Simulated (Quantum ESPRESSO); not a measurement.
# Au(111), 5 layers: test of the smearing, part 2 of 3

Aim: how far one choice must go before the vacuum level and the energy of Au(111), 5 layers stand still, and what it costs.

Quantum ESPRESSO 7.5; plane-wave DFT, PBE, GBRV ultrasoft pseudopotentials.

So far. Step 2 (Self-consistent run: mv smearing, 0.01 Ry): Inside the slab this potential holds the local part of the pseudopotentials, which can be repulsive at the nuclei; only its value in the vacuum has a meaning of its own. Step 3 (SCF with pw.x: mv smearing, 0.02 Ry): Counted from each run's own zero (the Fermi level), the vacuum level differs from the first run's by -7 meV.

### Step 4. Self-consistent run: mv smearing, 0.04 Ry

File c2.in:

```
&control
  prefix = 'c2'
  outdir = './out'
  pseudo_dir = './pseudo'
  calculation = 'scf'
  tprnfor = .true.
/
&system
  ibrav = 0
  nat = 5
  ntyp = 1
  ecutwfc = 40
  ecutrho = 200
  occupations = 'smearing'
  smearing = 'mv'
  degauss = 0.04
  assume_isolated = 'esm'
  esm_bc = 'bc1'
/
&electrons
  conv_thr = 1e-07
  mixing_beta = 0.4
  electron_maxstep = 120
  mixing_mode = 'local-TF'
/
ATOMIC_SPECIES
  Au  196.9666  au_pbe_v1.uspp.F.UPF
CELL_PARAMETERS angstrom
  2.88499566724111 0.00000000000000 0.00000000000000
  1.44249783362056 2.49847953763884 0.00000000000000
  0.00000000000000 0.00000000000000 25.42235639317470
ATOMIC_POSITIONS crystal
  Au  0.666666666700 0.666666666700 -0.185316346122
  Au  0.000000000000 0.000000000000 -0.092658173061
  Au  0.333333333300 0.333333333300 0.000000000000
  Au  0.666666666700 0.666666666700 0.092658173061
  Au  0.000000000000 0.000000000000 0.185316346122
K_POINTS automatic
  12 12 1 0 0 0
```

Launch:

```sh
$ OMP_NUM_THREADS=1 mpirun -n 4 pw.x -nk 4 -in c2.in > c2.out
```

Output:

```text
[banner, memory and clock lines left out]
Program PWSCF v.7.5 starts
[...]
Message from routine setup:
[...]
number of electrons       =        55.00
     number of Kohn-Sham states=           34
     kinetic-energy cutoff     =      40.0000  Ry
     charge density cutoff     =     200.0000  Ry
[...]
number of k points=    19  Marzari-Vanderbilt smearing, width (Ry)=  0.0400
[...]
Dense  grid:    59221 G-vectors     FFT dimensions: (  27,  27, 225)
[...]
negative rho (up, down):  5.607E-05 0.000E+00
     Starting wfcs are   45 randomized atomic wfcs
[...]
negative rho (up, down):  2.103E-03 0.000E+00
[...]
estimated scf accuracy    <       0.25654650 Ry
[...]
negative rho (up, down):  8.571E-03 0.000E+00
[...]
estimated scf accuracy    <       0.11444636 Ry
[...]
negative rho (up, down):  8.246E-03 0.000E+00
[...]
estimated scf accuracy    <       0.00226233 Ry
[...]
negative rho (up, down):  7.659E-03 0.000E+00
[...]
estimated scf accuracy    <       0.00321479 Ry
[...]
negative rho (up, down):  5.847E-03 0.000E+00
[...]
estimated scf accuracy    <       0.00193472 Ry
[...]
negative rho (up, down):  4.409E-03 0.000E+00
[...]
estimated scf accuracy    <       0.00053038 Ry
[...]
negative rho (up, down):  4.198E-03 0.000E+00
[...]
estimated scf accuracy    <       0.00011550 Ry
[...]
negative rho (up, down):  3.822E-03 0.000E+00
[...]
estimated scf accuracy    <       0.00010366 Ry
[...]
negative rho (up, down):  1.678E-03 0.000E+00
[...]
estimated scf accuracy    <       0.00006970 Ry
[...]
negative rho (up, down):  1.705E-03 0.000E+00
[...]
estimated scf accuracy    <       0.00010878 Ry
[...]
negative rho (up, down):  8.695E-04 0.000E+00
[...]
estimated scf accuracy    <       0.00017872 Ry
[...]
negative rho (up, down):  9.323E-05 0.000E+00
[...]
estimated scf accuracy    <       0.00018812 Ry
[...]
negative rho (up, down):  5.544E-05 0.000E+00
[...]
estimated scf accuracy    <       0.00025487 Ry
[...]
negative rho (up, down):  3.737E-05 0.000E+00
[...]
estimated scf accuracy    <       0.00000491 Ry
[...]
negative rho (up, down):  4.942E-05 0.000E+00
[...]
estimated scf accuracy    <       0.00000225 Ry
[...]
negative rho (up, down):  5.922E-05 0.000E+00
[...]
estimated scf accuracy    <       0.00000032 Ry
[...]
negative rho (up, down):  7.201E-05 0.000E+00
[...]
estimated scf accuracy    <       0.00000162 Ry
[...]
negative rho (up, down):  8.627E-05 0.000E+00
[...]
estimated scf accuracy    <       0.00000120 Ry
[...]
negative rho (up, down):  8.492E-05 0.000E+00
[...]
estimated scf accuracy    <       0.00000026 Ry
[...]
negative rho (up, down):  8.678E-05 0.000E+00
[...]
estimated scf accuracy    <       0.00000025 Ry
[...]
negative rho (up, down):  8.563E-05 0.000E+00
[...]
the Fermi energy is    -5.1912 ev
!    total energy              =    -574.88927945 Ry
     estimated scf accuracy    <       0.00000006 Ry
     smearing contrib. (-TS)   =      -0.00193914 Ry
     internal energy E=F+TS    =    -574.88734031 Ry
[...]
one-electron contribution =   10874.16030756 Ry
     hartree contribution      =   -5409.81891214 Ry
     xc contribution           =    -311.22954101 Ry
     ewald contribution        =   -5727.99919472 Ry
     convergence has been achieved in  21 iterations
     negative rho (up, down):  8.563E-05 0.000E+00
[...]
Total force =     0.026620     Total SCF correction =     0.001768
[...]
```

Wall time 76 s (4 MPI ranks of Arm Neoverse V2, shared host); peak memory 0.7 GiB; 5.1 min of CPU time.

Read from the output:

| Quantity | Value |
| --- | --- |
| free energy | -7821.7671 eV |
| Fermi energy | -5.191 eV |
| vacuum line at the lower end of the cell, over the Fermi level | 5.191 eV |
| vacuum line at the upper end of the cell, over the Fermi level | 5.191 eV |

The program's own clock; routines nest. Time by routine:

| routine | wall time (s) | calls |
| --- | --- | --- |
| PWSCF | 75.34 | 1 |
| electrons | 73.67 | 1 |
| c_bands | 57.87 | 22 |
| cegterg | 50.47 | 110 |
| h_psi | 34.29 | 948 |
| fftw | 25.5 | 34328 |
| vloc_psi | 25.4 | 948 |
| sum_band | 6.61 | 22 |
| mix_rho | 5.91 | 22 |
| calbec | 5.51 | 1078 |
| add_vuspsi | 4.42 | 948 |
| s_psi | 4.37 | 948 |
| h_psi:calbec | 4.36 | 948 |
| ffts | 3.58 | 2406 |

Counted from each run's own zero (the Fermi level), the vacuum level differs from the first run's by -21 meV.

### Step 5. SCF with pw.x: mp smearing, 0.02 Ry

c3.in is the input of step 4 with these lines changed:

```diff
@@ -1,3 +1,3 @@
 &control
-  prefix = 'c2'
+  prefix = 'c3'
   outdir = './out'
@@ -14,4 +14,4 @@
   occupations = 'smearing'
-  smearing = 'mv'
-  degauss = 0.04
+  smearing = 'mp'
+  degauss = 0.02
   assume_isolated = 'esm'
```

Launch:

```sh
$ OMP_NUM_THREADS=1 mpirun -n 4 pw.x -nk 4 -in c3.in > c3.out
```

Output:

```text
[banner, memory and clock lines left out]
Program PWSCF v.7.5 starts
[...]
Message from routine setup:
[...]
number of electrons       =        55.00
     number of Kohn-Sham states=           34
     kinetic-energy cutoff     =      40.0000  Ry
     charge density cutoff     =     200.0000  Ry
[...]
number of k points=    19  Methfessel-Paxton smearing, width (Ry)=  0.0200
[...]
Dense  grid:    59221 G-vectors     FFT dimensions: (  27,  27, 225)
[...]
negative rho (up, down):  5.607E-05 0.000E+00
     Starting wfcs are   45 randomized atomic wfcs
[...]
negative rho (up, down):  2.160E-03 0.000E+00
[...]
estimated scf accuracy    <       0.26019667 Ry
[...]
negative rho (up, down):  8.144E-03 0.000E+00
[...]
estimated scf accuracy    <       0.11085702 Ry
[...]
negative rho (up, down):  7.915E-03 0.000E+00
[...]
estimated scf accuracy    <       0.00204083 Ry
[...]
negative rho (up, down):  7.375E-03 0.000E+00
[...]
estimated scf accuracy    <       0.00322041 Ry
[...]
negative rho (up, down):  5.351E-03 0.000E+00
[...]
estimated scf accuracy    <       0.00199298 Ry
[...]
negative rho (up, down):  4.095E-03 0.000E+00
[...]
estimated scf accuracy    <       0.00031293 Ry
[...]
negative rho (up, down):  4.005E-03 0.000E+00
[...]
estimated scf accuracy    <       0.00018093 Ry
[...]
negative rho (up, down):  2.405E-03 0.000E+00
[...]
estimated scf accuracy    <       0.00011980 Ry
[...]
negative rho (up, down):  1.539E-03 0.000E+00
[...]
estimated scf accuracy    <       0.00005403 Ry
[...]
negative rho (up, down):  6.978E-04 0.000E+00
[...]
estimated scf accuracy    <       0.00002051 Ry
[...]
negative rho (up, down):  3.623E-04 0.000E+00
[...]
estimated scf accuracy    <       0.00012906 Ry
[...]
negative rho (up, down):  4.567E-05 0.000E+00
[...]
estimated scf accuracy    <       0.00011317 Ry
[...]
negative rho (up, down):  6.407E-05 0.000E+00
[...]
estimated scf accuracy    <       0.00001247 Ry
[...]
negative rho (up, down):  7.909E-05 0.000E+00
[...]
estimated scf accuracy    <       0.00000337 Ry
[...]
negative rho (up, down):  7.102E-05 0.000E+00
[...]
estimated scf accuracy    <       0.00000293 Ry
[...]
negative rho (up, down):  7.967E-05 0.000E+00
[...]
estimated scf accuracy    <       0.00000242 Ry
[...]
negative rho (up, down):  7.587E-05 0.000E+00
[...]
estimated scf accuracy    <       0.00000136 Ry
[...]
negative rho (up, down):  7.835E-05 0.000E+00
[...]
estimated scf accuracy    <       0.00000166 Ry
[...]
negative rho (up, down):  7.838E-05 0.000E+00
[...]
estimated scf accuracy    <       0.00000160 Ry
[...]
negative rho (up, down):  6.935E-05 0.000E+00
[...]
estimated scf accuracy    <       0.00000132 Ry
[...]
negative rho (up, down):  7.123E-05 0.000E+00
[...]
estimated scf accuracy    <       0.00000034 Ry
[...]
negative rho (up, down):  7.317E-05 0.000E+00
[...]
estimated scf accuracy    <       0.00000031 Ry
[...]
negative rho (up, down):  8.130E-05 0.000E+00
[...]
estimated scf accuracy    <       0.00000011 Ry
[...]
negative rho (up, down):  8.667E-05 0.000E+00
[...]
the Fermi energy is    -5.1993 ev
!    total energy              =    -574.88864281 Ry
     estimated scf accuracy    <          5.1E-09 Ry
     smearing contrib. (-TS)   =      -0.00024807 Ry
     internal energy E=F+TS    =    -574.88839474 Ry
[...]
one-electron contribution =   10873.98608863 Ry
     hartree contribution      =   -5409.64748724 Ry
     xc contribution           =    -311.22780141 Ry
     ewald contribution        =   -5727.99919472 Ry
     convergence has been achieved in  24 iterations
     negative rho (up, down):  8.667E-05 0.000E+00
[...]
Total force =     0.028263     Total SCF correction =     0.000171
[...]
```

The job ended after 77 s (4 MPI ranks; peak memory 0.7 GiB; 5.1 min of CPU time).

This step gave:

```
free energy                                                    : -7821.7585 eV
Fermi energy                                                   : -5.199 eV
vacuum line at the lower end of the cell, over the Fermi level : 5.199 eV
vacuum line at the upper end of the cell, over the Fermi level : 5.199 eV
```

The program's own clock; routines nest. Time by routine:

| routine | wall time (s) | calls |
| --- | --- | --- |
| PWSCF | 76.27 | 1 |
| electrons | 74.62 | 1 |
| c_bands | 56.71 | 25 |
| cegterg | 48.69 | 125 |
| h_psi | 33.55 | 899 |
| fftw | 25.49 | 34696 |
| vloc_psi | 24.95 | 899 |
| sum_band | 7.46 | 25 |
| mix_rho | 6.69 | 25 |
| calbec | 5.48 | 1044 |
| add_vuspsi | 4.27 | 899 |
| s_psi | 4.24 | 899 |
| h_psi:calbec | 4.21 | 899 |
| ffts | 4.02 | 2791 |

Counted from each run's own zero (the Fermi level), the vacuum level differs from the first run's by -13 meV.

### Step 6. Ground state: gaussian smearing, 0.01 Ry

c4.in is the input of step 5 with these lines changed:

```diff
@@ -1,3 +1,3 @@
 &control
-  prefix = 'c3'
+  prefix = 'c4'
   outdir = './out'
@@ -14,4 +14,4 @@
   occupations = 'smearing'
-  smearing = 'mp'
-  degauss = 0.02
+  smearing = 'gaussian'
+  degauss = 0.01
   assume_isolated = 'esm'
```

Launch:

```sh
$ OMP_NUM_THREADS=1 mpirun -n 4 pw.x -nk 4 -in c4.in > c4.out
```

Output:

```text
[banner, memory and clock lines left out]
Program PWSCF v.7.5 starts
[...]
Message from routine setup:
[...]
number of electrons       =        55.00
     number of Kohn-Sham states=           34
     kinetic-energy cutoff     =      40.0000  Ry
     charge density cutoff     =     200.0000  Ry
[...]
number of k points=    19  Gaussian smearing, width (Ry)=  0.0100
[...]
Dense  grid:    59221 G-vectors     FFT dimensions: (  27,  27, 225)
[...]
negative rho (up, down):  5.607E-05 0.000E+00
     Starting wfcs are   45 randomized atomic wfcs
[...]
negative rho (up, down):  2.200E-03 0.000E+00
[...]
estimated scf accuracy    <       0.26220348 Ry
[...]
negative rho (up, down):  8.068E-03 0.000E+00
[...]
estimated scf accuracy    <       0.11054774 Ry
[...]
negative rho (up, down):  7.774E-03 0.000E+00
[...]
estimated scf accuracy    <       0.00203213 Ry
[...]
negative rho (up, down):  7.267E-03 0.000E+00
[...]
estimated scf accuracy    <       0.00318336 Ry
[...]
negative rho (up, down):  5.199E-03 0.000E+00
[...]
estimated scf accuracy    <       0.00204133 Ry
[...]
negative rho (up, down):  3.935E-03 0.000E+00
[...]
estimated scf accuracy    <       0.00034245 Ry
[...]
negative rho (up, down):  3.811E-03 0.000E+00
[...]
estimated scf accuracy    <       0.00016007 Ry
[...]
negative rho (up, down):  2.684E-03 0.000E+00
[...]
estimated scf accuracy    <       0.00012223 Ry
[...]
negative rho (up, down):  1.176E-03 0.000E+00
[...]
estimated scf accuracy    <       0.00004535 Ry
[...]
negative rho (up, down):  1.185E-03 0.000E+00
[...]
estimated scf accuracy    <       0.00010818 Ry
[...]
negative rho (up, down):  6.035E-04 0.000E+00
[...]
estimated scf accuracy    <       0.00003501 Ry
[...]
negative rho (up, down):  1.286E-04 0.000E+00
[...]
estimated scf accuracy    <       0.00010182 Ry
[...]
negative rho (up, down):  4.703E-05 0.000E+00
[...]
estimated scf accuracy    <       0.00017456 Ry
[...]
negative rho (up, down):  4.948E-05 0.000E+00
[...]
estimated scf accuracy    <       0.00000518 Ry
[...]
negative rho (up, down):  4.815E-05 0.000E+00
[...]
estimated scf accuracy    <       0.00000701 Ry
[...]
negative rho (up, down):  4.960E-05 0.000E+00
[...]
estimated scf accuracy    <       0.00000752 Ry
[...]
negative rho (up, down):  7.952E-05 0.000E+00
[...]
estimated scf accuracy    <       0.00000148 Ry
[...]
negative rho (up, down):  7.489E-05 0.000E+00
[...]
estimated scf accuracy    <       0.00000028 Ry
[...]
negative rho (up, down):  8.700E-05 0.000E+00
[...]
the Fermi energy is    -5.2061 ev
!    total energy              =    -574.88920570 Ry
     estimated scf accuracy    <       0.00000006 Ry
     smearing contrib. (-TS)   =      -0.00136582 Ry
     internal energy E=F+TS    =    -574.88783988 Ry
[...]
one-electron contribution =   10873.91161602 Ry
     hartree contribution      =   -5409.57117885 Ry
     xc contribution           =    -311.22908233 Ry
     ewald contribution        =   -5727.99919472 Ry
     convergence has been achieved in  19 iterations
     negative rho (up, down):  8.700E-05 0.000E+00
[...]
Total force =     0.028698     Total SCF correction =     0.001492
[...]
```

The job ended after 69 s (4 MPI ranks; peak memory 0.69 GiB).

This step gave:

- free energy: -7821.7661 eV
- energy at zero smearing: -7821.7568 eV
- Fermi energy: -5.206 eV
- vacuum line at the lower end of the cell, over the Fermi level: 5.206 eV
- vacuum line at the upper end of the cell, over the Fermi level: 5.206 eV

The program's own clock; routines nest. Time by routine:

| routine | wall time (s) | calls |
| --- | --- | --- |
| PWSCF | 68.04 | 1 |
| electrons | 66.39 | 1 |
| c_bands | 52.08 | 20 |
| cegterg | 44.48 | 100 |
| h_psi | 30.32 | 880 |
| fftw | 22.66 | 30632 |
| vloc_psi | 22.48 | 880 |
| sum_band | 6.02 | 20 |
| mix_rho | 5.29 | 20 |
| calbec | 4.9 | 1000 |
| add_vuspsi | 3.9 | 880 |
| s_psi | 3.85 | 880 |
| h_psi:calbec | 3.84 | 880 |
| ffts | 3.18 | 2166 |

Counted from each run's own zero (the Fermi level), the vacuum level differs from the first run's by -7 meV.

### Step 7. Self-consistent run: gaussian smearing, 0.03 Ry

c5.in is the input of step 6 with these lines changed:

```diff
@@ -1,3 +1,3 @@
 &control
-  prefix = 'c4'
+  prefix = 'c5'
   outdir = './out'
@@ -15,3 +15,3 @@
   smearing = 'gaussian'
-  degauss = 0.01
+  degauss = 0.03
   assume_isolated = 'esm'
```

Launch:

```sh
$ OMP_NUM_THREADS=1 mpirun -n 4 pw.x -nk 4 -in c5.in > c5.out
```

Output:

```text
[banner, memory and clock lines left out]
Program PWSCF v.7.5 starts
[...]
Message from routine setup:
[...]
number of electrons       =        55.00
     number of Kohn-Sham states=           34
     kinetic-energy cutoff     =      40.0000  Ry
     charge density cutoff     =     200.0000  Ry
[...]
number of k points=    19  Gaussian smearing, width (Ry)=  0.0300
[...]
Dense  grid:    59221 G-vectors     FFT dimensions: (  27,  27, 225)
[...]
negative rho (up, down):  5.607E-05 0.000E+00
     Starting wfcs are   45 randomized atomic wfcs
[...]
negative rho (up, down):  2.167E-03 0.000E+00
[...]
estimated scf accuracy    <       0.26028942 Ry
[...]
negative rho (up, down):  8.328E-03 0.000E+00
[...]
estimated scf accuracy    <       0.11250683 Ry
[...]
negative rho (up, down):  8.192E-03 0.000E+00
[...]
estimated scf accuracy    <       0.00212692 Ry
[...]
negative rho (up, down):  7.738E-03 0.000E+00
[...]
estimated scf accuracy    <       0.00372900 Ry
[...]
negative rho (up, down):  5.618E-03 0.000E+00
[...]
estimated scf accuracy    <       0.00253920 Ry
[...]
negative rho (up, down):  4.287E-03 0.000E+00
[...]
estimated scf accuracy    <       0.00038374 Ry
[...]
negative rho (up, down):  4.204E-03 0.000E+00
[...]
estimated scf accuracy    <       0.00026103 Ry
[...]
negative rho (up, down):  2.586E-03 0.000E+00
[...]
estimated scf accuracy    <       0.00015324 Ry
[...]
negative rho (up, down):  1.676E-03 0.000E+00
[...]
estimated scf accuracy    <       0.00005519 Ry
[...]
negative rho (up, down):  8.407E-04 0.000E+00
[...]
estimated scf accuracy    <       0.00005537 Ry
[...]
negative rho (up, down):  2.302E-04 0.000E+00
[...]
estimated scf accuracy    <       0.00016008 Ry
[...]
negative rho (up, down):  3.593E-05 0.000E+00
[...]
estimated scf accuracy    <       0.00007034 Ry
[...]
negative rho (up, down):  6.612E-05 0.000E+00
[...]
estimated scf accuracy    <       0.00000460 Ry
[...]
negative rho (up, down):  6.809E-05 0.000E+00
[...]
estimated scf accuracy    <       0.00000863 Ry
[...]
negative rho (up, down):  5.708E-05 0.000E+00
[...]
estimated scf accuracy    <       0.00000530 Ry
[...]
negative rho (up, down):  7.697E-05 0.000E+00
[...]
estimated scf accuracy    <       0.00000400 Ry
[...]
negative rho (up, down):  8.057E-05 0.000E+00
[...]
estimated scf accuracy    <       0.00000367 Ry
[...]
negative rho (up, down):  8.393E-05 0.000E+00
[...]
estimated scf accuracy    <       0.00000290 Ry
[...]
negative rho (up, down):  8.672E-05 0.000E+00
[...]
estimated scf accuracy    <       0.00000199 Ry
[...]
negative rho (up, down):  8.922E-05 0.000E+00
[...]
estimated scf accuracy    <       0.00000139 Ry
[...]
negative rho (up, down):  8.884E-05 0.000E+00
[...]
estimated scf accuracy    <       0.00000062 Ry
[...]
negative rho (up, down):  8.539E-05 0.000E+00
[...]
the Fermi energy is    -5.2033 ev
!    total energy              =    -574.89395672 Ry
     estimated scf accuracy    <       0.00000003 Ry
     smearing contrib. (-TS)   =      -0.01012482 Ry
     internal energy E=F+TS    =    -574.88383190 Ry
[...]
one-electron contribution =   10874.11847742 Ry
     hartree contribution      =   -5409.77454654 Ry
     xc contribution           =    -311.22856806 Ry
     ewald contribution        =   -5727.99919472 Ry
     convergence has been achieved in  22 iterations
     negative rho (up, down):  8.539E-05 0.000E+00
[...]
Total force =     0.027036     Total SCF correction =     0.001146
[...]
```

Wall time 68 s (4 MPI ranks); peak memory 0.69 GiB; 4.5 min of CPU time.

Numbers from this step:

| Property | Result |
| --- | --- |
| free energy | -7821.8308 eV |
| energy at zero smearing | -7821.7619 eV |
| Fermi energy | -5.203 eV |
| vacuum line at the lower end of the cell, over the Fermi level | 5.203 eV |
| vacuum line at the upper end of the cell, over the Fermi level | 5.203 eV |

The program's own clock; routines nest. Time by routine:

| routine | wall time (s) | calls |
| --- | --- | --- |
| PWSCF | 67.58 | 1 |
| electrons | 65.91 | 1 |
| c_bands | 49.93 | 23 |
| cegterg | 42.95 | 115 |
| h_psi | 29.72 | 845 |
| fftw | 22.67 | 31392 |
| vloc_psi | 22.1 | 845 |
| sum_band | 6.8 | 23 |
| mix_rho | 5.74 | 23 |
| calbec | 4.88 | 980 |
| add_vuspsi | 3.79 | 845 |
| s_psi | 3.75 | 845 |
| h_psi:calbec | 3.73 | 845 |
| ffts | 3.48 | 2463 |

Counted from each run's own zero (the Fermi level), the vacuum level differs from the first run's by -9 meV.

(Part 2 of 3 ends here.)

[Logs are printed without paths, hosts, clocks, repeated set-up lines and the standing remarks that a program may print on its own settings, such as how far it seeks lower states.]

[Hosts, paths, dates, database ids (printed as entryN), source tags and the programs' standing remarks are cut or masked in the printed files.]

[Maps of the electrostatic potential energy from the unnamed code leave out the sawtooth potential of an applied field or a dipole correction, so their vacuum need not be flat; planar profiles and work functions include it.]
